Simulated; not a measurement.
# Simulated STM of 1T-CoCl2, 2 layers, AB, part 2 of 3

Wanted: filled- and empty-state images of 1T-CoCl2, 2 layers, AB.

Plane-wave DFT, r2SCAN-D4, built-in PAW (the session's first sound run).

So far. Step 2 (Relaxing the slab): The lattice constant a goes from 3.540 to 3.535 Å.

## Step 3: Band densities for the images

This step: plane-wave DFT, r2SCAN-D4, built-in PAW; Tersoff-Hamann images.

In the Tersoff-Hamann model the current follows the density of the states between the Fermi level and the bias, at the tip's place. That density is a faint tail, so the mesh is dense, empty bands are added and converged tightly, and narrow windows give the spectrum.

The cell differs from the one that the last finished run ended in (c 44.438 → 25.417 Å).

Input file input.yaml:

```yaml
crystal:
  lattice:
    - [3.535223112, 0.0, 0.0]
    - [-1.767611556, 3.061593023, 0.0]
    - [0.0, 0.0, 25.4170120077]
  atoms:
    - { symbol: Cl, position: [0.6666666667, 0.3333333333, 0.3344216857], spin: 0.14 }
    - { symbol: Co, position: [0.0, 0.0, 0.3865146071], spin: 2.6 }
    - { symbol: Cl, position: [0.3333333333, 0.6666666667, 0.4384772833], spin: 0.14 }
    - { symbol: Cl, position: [0.0, 0.0, 0.5615227169], spin: -0.14 }
    - { symbol: Co, position: [0.3333333333, 0.6666666667, 0.6134853927], spin: -2.6 }
    - { symbol: Cl, position: [0.6666666667, 0.3333333333, 0.6655783143], spin: -0.14 }
magnetization:
  spin_polarized: true
kpoints:
  mp_grid: { grid: [18, 18, 1] }
hamiltonian:
  xc: r2scan
  dispersion: d4
scf:
  occupations: { method: fermi_dirac, width: 0.05 }
  convergence: { dr2_threshold: 1.0e-09 }
  n_extra_bands: 13
efield:
  axis: 3
  dipole_correction: true
  ramp_position: 0.97
  ramp_width: 0.06
output:
  band_densities:
    - { e_range: [-0.8, 0] }
    - { e_range: [-2.0, 0] }
    - { e_range: [-3.0, 0] }
    - { e_range: [0, 0.8] }
    - { e_range: [0, 2.0] }
    - { e_range: [0, 3.0] }
    - { e_range: [-3.0, -2.8] }
    - { e_range: [-2.8, -2.6] }
    - { e_range: [-2.6, -2.4] }
    - { e_range: [-2.4, -2.2] }
    - { e_range: [-2.2, -2.0] }
    - { e_range: [-2.0, -1.8] }
    - { e_range: [-1.8, -1.6] }
    - { e_range: [-1.6, -1.4] }
    - { e_range: [-1.4, -1.2] }
    - { e_range: [-1.2, -1.0] }
    - { e_range: [-1.0, -0.8] }
    - { e_range: [-0.8, -0.6] }
    - { e_range: [-0.6, -0.4] }
    - { e_range: [-0.4, -0.2] }
    - { e_range: [-0.2, 0.0] }
    - { e_range: [0.0, 0.2] }
    - { e_range: [0.2, 0.4] }
    - { e_range: [0.4, 0.6] }
    - { e_range: [0.6, 0.8] }
    - { e_range: [0.8, 1.0] }
    - { e_range: [1.0, 1.2] }
    - { e_range: [1.2, 1.4] }
    - { e_range: [1.4, 1.6] }
    - { e_range: [1.6, 1.8] }
    - { e_range: [1.8, 2.0] }
    - { e_range: [2.0, 2.2] }
    - { e_range: [2.2, 2.4] }
    - { e_range: [2.4, 2.6] }
    - { e_range: [2.6, 2.8] }
    - { e_range: [2.8, 3.0] }
  band_residual_tolerance: 0.0001
  dos: { projected: true, e_range: [-5, 4] }
  write_potential: true
  write_density: true
  volumetric_format: npy
```

Started as:

```
> dft run input.yaml --threads 4 --pin off --max-ram 6144MiB --backend cpu --events-out ev --progress --plain --runs-dir out
```

Numbers of over 12 decimals in the logs are rounded to 6 here.

The log of the run:

```text
[...]
Crystal: 6 atoms, lattice volume = 275.099 Å³
Basis set: ecut = 500 eV, 7017 PW (Γ), exchange–correlation on 108×108×768 points (64 copies of the dense FFT grid, shifted against one another)
Bands: 44, of which v1, the nominal top of the filled ones, is band 31 counted from 1 (30 counted from 0)
Symmetry: 6 space group operations
k-points: 37 of 324 (time reversal used)
[...]
Starting moments: Σ|m| = 5.76 μB on 6 of 6 sites
[...]
SCF iter   1: F=—  HF=-14600.050789 eV  |F-HF|=—  |Δ(HF+E_count)|=         —  Δρ=2.17e-2 (↑2.17e-2 ↓2.17e-2)  dr2=4.26e-1  dr2_τ=6.53e-2  dr2_m=9.06e-1  M=-0.000 μB ∫|m|=6.025 μB  β_m=0.30  ethr=1.16e-3  p=0.000 e·Å  D=1.62e-13 V/Å  ΔV_dip=-0.00 eV  dr2_dipole=1.95e-9  V_vac-E_F(+/−)=5.98/5.98 eV  ⟨swp⟩=4.7  Hψ=25812  notcnv=0  defer=7
[...]
efield: sawtooth ramp at fractional position 0.9700 (set: `efield.ramp_position`, or a place that a band, a saddle search or an elastic batch's reference lends), width 0.0600; the density the first Hamiltonian is built on has a dipole p = 0.000 e·Å; the dipole correction subtracts the counter field D = 1.62e-13 V/Å, which shifts the + side's vacuum level by -0.00 eV against the − side's; the planar-averaged density in the ramp window peaks in size at 3.2e-8 e/Å³
[...]
SCF iter   2: F=—  HF=-14599.710720 eV  |F-HF|=—  |Δ(HF+E_count)|=   3.40e-1  Δρ=1.40e-2 (↑1.40e-2 ↓1.40e-2)  dr2=3.27e-1  dr2_τ=4.67e-2  dr2_m=3.09e-1  M=-0.000 μB ∫|m|=5.999 μB  β_m=0.30  ethr=6.87e-4  p=-0.000 e·Å  D=-5.18e-6 V/Å  ΔV_dip=0.00 eV  dr2_dipole=6.60e-10  V_vac-E_F(+/−)=5.55/5.55 eV  ⟨swp⟩=3.1  Hψ=8624  notcnv=0  defer=326  κ⁻¹=1.0e0(r=1)
[...]
SCF iter  19: F=-14603.730350 eV  HF=-14603.730350 eV  |F-HF|=7.09e-11  |Δ(HF+E_count)|=  8.59e-10  Δρ=3.55e-8 (↑3.55e-8 ↓3.55e-8)  dr2=6.51e-12  dr2_τ=7.49e-14  dr2_m=1.07e-12  M=0.000 μB ∫|m|=6.092 μB  ethr=1.00e-12  p=0.000 e·Å  D=1.58e-9 V/Å  ΔV_dip=-0.00 eV  dr2_dipole=1.69e-16  V_vac-E_F(+/−)=6.11/6.11 eV  ⟨swp⟩=8.9  Hψ=10896  notcnv=0
SCF 1 converged in 19 iterations: F = -14603.730350 eV  dr2 = 6.51e-12
[...]
Symmetry: 2 space group operations
k-points: 91 of 324 (time reversal used)
[...]
SCF iter   1: F=—  HF=-14603.730350 eV  |F-HF|=—  |Δ(HF+E_count)|=         —  Δρ=1.36e-7 (↑1.36e-7 ↓1.36e-7)  dr2=5.09e-11  dr2_τ=2.45e-12  dr2_m=2.22e-11  M=0.000 μB ∫|m|=6.092 μB  ethr=1.00e-12  p=0.000 e·Å  D=1.58e-9 V/Å  ΔV_dip=-0.00 eV  dr2_dipole=1.71e-16  V_vac-E_F(+/−)=6.11/6.11 eV  ⟨swp⟩=1.7  Hψ=32100  notcnv=0
efield: sawtooth ramp at fractional position 0.9700 (kept from the solve that this one continues, or follows in the run), width 0.0600; the density the first Hamiltonian is built on has a dipole p = 0.000 e·Å; the dipole correction subtracts the counter field D = 1.58e-9 V/Å, which shifts the + side's vacuum level by -0.00 eV against the − side's; the planar-averaged density in the ramp window peaks in size at 1.7e-6 e/Å³
[...]
an SCF along what the orbitals of the run's state read of its open shells (or to have them read: on a GPU, or by another smearing), with 4 of the crystal's symmetry operations given up (91 k-points in place of 37), reached no lower state that the run goes on to. This is no proof of a minimum
[...]
this state was not tested for a lower state beside it, because the mixer in use, unlike msr1, does not test its closes by its own steps (another_mixer; see scf.mixing.algorithm and scf.lower_state_search)
SCF converged after 19 iterations
[...]
Magnetization: 0.0000 μB (31.0000 up, 31.0000 down)
Absolute magnetization: 6.0867 μB (∫|ρ↑−ρ↓|, with the PAW one-centre terms)
[...]
Per-site moments (μB) at R_I (Å): [(0.141718, 1.003574), (2.603880, 1.002831), (0.140804, 1.002831), (-0.140804, 1.002831), (-2.603880, 1.002831), (-0.141718, 1.003574)]
Free energy (F): -14603.730350 eV
[...]
Internal energy: -14603.730350 eV  (E = F + TS)
E sigma→0 (E₀):  -14603.730350 eV
Entropy (-TS):   -0.000000 eV (-0.000 meV/atom)
Fermi energy:    -0.778378 eV
Dipole field:    D = -0.000000 V/Å  (p = -0.000000 e·Å, saw-weighted, corrected)
Work function:   Φ+ = 6.1102 eV   Φ− = 6.1102 eV
Levels:          The Fermi level and band energies are counted from a zero that moves with the ramp; work functions are not
[...]
--- Band table (eV; the first three rows and the last of 74) ---
  k-point 0 ↑: bands = [... 27 lower, -2.2730, -2.2730, -1.9065, -1.9065, 0.0937, 1.3896, 1.3896, 3.7046, ... 9 higher]
  k-point 1 ↑: bands = [... 27 lower, -2.2296, -2.2150, -1.9953, -1.9265, 0.1103, 1.3385, 1.3762, 3.8293, ... 9 higher]
  k-point 2 ↑: bands = [... 27 lower, -2.2232, -2.1609, -2.0865, -1.9756, 0.1465, 1.2263, 1.3408, 4.1627, ... 9 higher]
  k-point 36 ↓: bands = [... 27 lower, -2.4079, -2.4057, -1.6421, -1.6420, -0.0163, 1.1408, 1.1426, 5.1665, ... 9 higher]
--- Band densities, each state counted as filled ---
  window                                       electrons  max residual (eV)  cut levels
  e_range: [-0.8, 0]                 0.083333 + 0.083333             4.7e-7           0
  e_range: [-2, 0]                   4.000000 + 4.000000             7.2e-7           0
  e_range: [-3, 0]                   7.083333 + 7.083333             1.5e-6           0
  e_range: [0, 0.8]                  0.117284 + 0.117284             6.7e-6           0
  e_range: [0, 2]                    2.151235 + 2.151235             4.2e-5           0
  e_range: [0, 3]                    3.000000 + 3.000000             4.2e-5           0
  e_range: [-3, -2.8]                0.620370 + 0.620370             1.1e-6           0
  e_range: [-2.8, -2.6]              1.027778 + 1.027778             1.0e-6           0
  e_range: [-2.6, -2.4]              0.836420 + 0.836420             1.5e-6           0
  e_range: [-2.4, -2.2]              0.598765 + 0.598765             1.3e-6           0
  e_range: [-2.2, -2]                0.000000 + 0.000000                  -           0
  e_range: [-2, -1.8]                0.018519 + 0.018519             7.2e-7           0
  e_range: [-1.8, -1.6]              0.586420 + 0.586420             7.0e-7           0
  e_range: [-1.6, -1.4]              0.811728 + 0.811728             6.2e-7           0
  e_range: [-1.4, -1.2]              1.083333 + 1.083333             5.2e-7           0
  e_range: [-1.2, -1]                0.589506 + 0.589506             5.8e-7           0
  e_range: [-1, -0.8]                0.827160 + 0.827160             5.8e-7           0
  e_range: [-0.8, -0.6]              0.083333 + 0.083333             4.7e-7           0
  e_range: [-0.6, -0.4]              0.000000 + 0.000000                  -           0
  e_range: [-0.4, -0.2]              0.000000 + 0.000000                  -           0
  e_range: [-0.2, 0]                 0.000000 + 0.000000                  -           0
  e_range: [0, 0.2]                  0.000000 + 0.000000                  -           0
  e_range: [0.2, 0.4]                0.000000 + 0.000000                  -           0
  e_range: [0.4, 0.6]                0.000000 + 0.000000                  -           0
  e_range: [0.6, 0.8]                0.117284 + 0.117284             6.7e-6           0
  e_range: [0.8, 1]                  0.882716 + 0.882716             4.2e-5           0
  e_range: [1, 1.2]                  0.000000 + 0.000000                  -           0
  e_range: [1.2, 1.4]                0.000000 + 0.000000                  -           0
  e_range: [1.4, 1.6]                0.000000 + 0.000000                  -           0
  e_range: [1.6, 1.8]                0.222222 + 0.222222             1.3e-6           0
  e_range: [1.8, 2]                  0.929012 + 0.929012             1.2e-5           0
  e_range: [2, 2.2]                  0.839506 + 0.839506             7.6e-6           0
  e_range: [2.2, 2.4]                0.009259 + 0.009259             8.3e-7           0
  e_range: [2.4, 2.6]                0.000000 + 0.000000                  -           0
  e_range: [2.6, 2.8]                0.000000 + 0.000000                  -           0
  e_range: [2.8, 3]                  0.000000 + 0.000000                  -           0
```

It took 2.9 min on 4 threads of Arm Neoverse V2, shared host; peak memory 4.1 GiB.

This step gave:

```
dipole along the normal  : -2.03e-8 e·Å
decay constant at -0.8 V : 1.993 Å⁻¹
decay constant at -2 V   : 1.597 Å⁻¹
decay constant at -3 V   : 1.594 Å⁻¹
decay constant at +0.8 V : 1.691 Å⁻¹
decay constant at +2 V   : 1.202 Å⁻¹
decay constant at +3 V   : 1.226 Å⁻¹
```

Tip height over the top atom over a1 and a2. Constant current at the density 3.611e-10 e/Å^3, sample bias +0.8 V.

Ten even steps from '0' (4.00 Å) to '9' (4.70 Å):
```
001345567788888887765543100
113455677888888887765543110
234556778889998887765543211
345567788999999887765543222
455677889999999887765543333
556778899999999887765544344
567788999999999887765544445
677889999999999887766555556
778899999999999887766555566
788899999999998887766555667
788999999999998877666666667
888999999999988877666666677
888999999999888777666666777
888899999988887776666666777
888888888888877776666667777
788888888887777766666667777
777777777777776666666666777
777777777776666666666666667
666666666666666666666666666
555555556666666666666666666
555555555556666666666665555
444444445556666666666655544
333333445556666776666555443
211223345566677777666554332
101123445666777777666544321
000123456677777777766543210
001234556777888877765543210
```
Columns: a1 from 0 to 0.963; rows upwards: a2 from 0 to 0.963.

Tip height over the top atom over a1 and a2. Constant current at the density 7.142e-07 e/Å^3, sample bias +2 V, tip polarisation 0.4 along the up spin.

Ten even steps from '_' (4.467 Å) to '@' (4.516 Å):
```
@@@@%%%%%%####****++++++======++++++****####%%%%%%@@@@
@@%%%%%%####**++++================++++**####%%%%%%@@@@
%%%%%%####**++++==--------------==++++**####%%%%%%@@@@
%%%%####**++====--::::::::::::--====++**####%%%%%%@@%%
%%####**++==----::::......::::----==++**####%%%%%%%%%%
####**++==----::............::----==++**####%%%%%%%%%%
##**++++==--::....______....::--==++++**##%%%%%%%%%%%%
##**++==--::....________....::--==++**####%%%%%%%%%%##
**++==--::::..__________..::::--==++**##%%%%%%%%%%%%##
**++==--::....________....::--==++**####%%%%%%%%%%####
**++==--::....______....::--==++****##%%%%%%%%%%%%##**
++====--::............::--====++**##%%%%%%@@%%%%%%##**
++====--::::......::::--====++**##%%%%%%@@@@%%%%%%##**
++====--::::::::::::--====++**##%%%%@@@@@@@@@@%%%%##**
++++==--------------==++++**##%%%%@@@@@@@@@@@@%%%%##**
**++======----======++****##%%%%@@@@@@@@@@@@@@%%%%##**
**++++++======++++++****##%%%%@@@@@@@@@@@@@@@@%%%%##**
****++++++++++++****####%%%%@@@@@@@@@@@@@@@@@@%%%%####
##**************######%%%%%%@@@@@@@@@@@@@@@@%%%%%%####
##################%%%%%%%%@@@@@@@@@@@@@@@@@@%%%%%%%%##
##############%%%%%%%%%%@@@@@@@@@@@@@@@@@@@@%%%%%%%%%%
%%%%%%%%%%%%%%%%%%%%%%%%%%%%@@@@@@@@@@%%%%%%%%%%%%%%%%
%%%%%%%%%%%%%%%%%%%%%%%%%%%%%%%%%%%%%%%%%%%%%%%%%%%%%%
%%%%%%%%%%%%%%%%%%%%%%%%%%%%%%%%%%%%%%%%%%%%%%%%%%%%%%
@@@@@@@@@@%%%%%%%%%%####################%%%%%%%%%%@@@@
@@@@@@@@%%%%%%%%######**************######%%%%%%%%@@@@
@@@@@@%%%%%%######******++++++++******######%%%%%%@@@@
```
Columns: a1 from 0 to 0.963; rows upwards: a2 from 0 to 0.963.

Tip height over the top atom over a1 and a2. Constant current at the density 1.789e-05 e/Å^3, sample bias -2 V.

Ten even steps from '0' (2.82 Å) to '9' (3.18 Å):
```
000112233444555444332211000
001112233334444333322111000
111112222333333322221111111
111111222222222222111111111
222211111111111111122222222
322221111000011112222333333
333221100000001122333444444
433221100000011223344455544
443321000000012334455566555
543321000000123345566666665
544321000001234456677777766
554321000012345567778887776
554321101123455677888888776
554321111234556788899988876
543321112334567889999998876
543221122345678899999998876
543221223456778999999998776
433211233456788999999988765
432212234567789999999987765
322112234567889999999887654
321112344567889999998876544
211112345667888999888766543
111112345667788888877665432
100112345567778887776554321
000112344566777777665443211
000112344556666666554432110
000112334455555555443321100
```
Columns: a1 from 0 to 0.963; rows upwards: a2 from 0 to 0.963.

Tip height over the top atom over a1 and a2. Constant current at the density 9.931e-08 e/Å^3, sample bias -2 V, tip polarisation 0.4 along the up spin.

Ten even steps from '_' (4.43 Å) to '@' (4.59 Å):
```
__........::::------==============------::::........__
..........::::::::----------------::::::::............
............::::::::::::::::::::::::::................
......................................................
::::::..................................::::::::::::::
::::::::........____________........::::::::::------::
----::::......______________......::::----------------
----::::....________________....::::----==============
==----::....______________....::----====++++++++++++==
====--::....____________....::--====++++++******++++++
====--::....__________....::--====++******####******++
++==--::....________....::--==++++**##############**++
++==--::....______....::--==++****####%%%%%%%%####****
++==--::............::--==++****##%%%%%%%%%%%%%%##****
++==--::..........::--==++****##%%%%@@@@@@@@%%%%##****
====--::........::--====++**##%%%%@@@@@@@@@@%%%%##**++
==--::::......::::--==++**##%%%%@@@@@@@@@@@@%%%%##**++
==--::::....::::--==++**####%%@@@@@@@@@@@@@@%%####**++
----::......::----==++**##%%%%@@@@@@@@@@@@%%%%##**++==
--::::....::::--==++++**##%%%%@@@@@@@@@@%%%%##**++++==
::::......::::--==++**####%%%%@@@@@@@@%%%%####**++==--
::........::::--==++**####%%%%%%%%%%%%%%####**++==--::
..........::----==++****####%%%%%%%%####****++==----::
..........::----==++++**##############**++++==----::..
..........::----==++++****************++++==----::....
____......::::--====++++++******++++++====--::::......
____......::::----======++++++++======----::::......__
```
Columns: a1 from 0 to 0.963; rows upwards: a2 from 0 to 0.963.

(Continued in part 3 of 3.)

[Logs are printed without paths, hosts, clocks, repeated set-up lines and the standing remarks that a program may print on its own settings, such as how far it seeks lower states.]

[Hosts, paths, dates, database ids (printed as entryN), source tags and the programs' standing remarks are cut or masked in the printed files.]
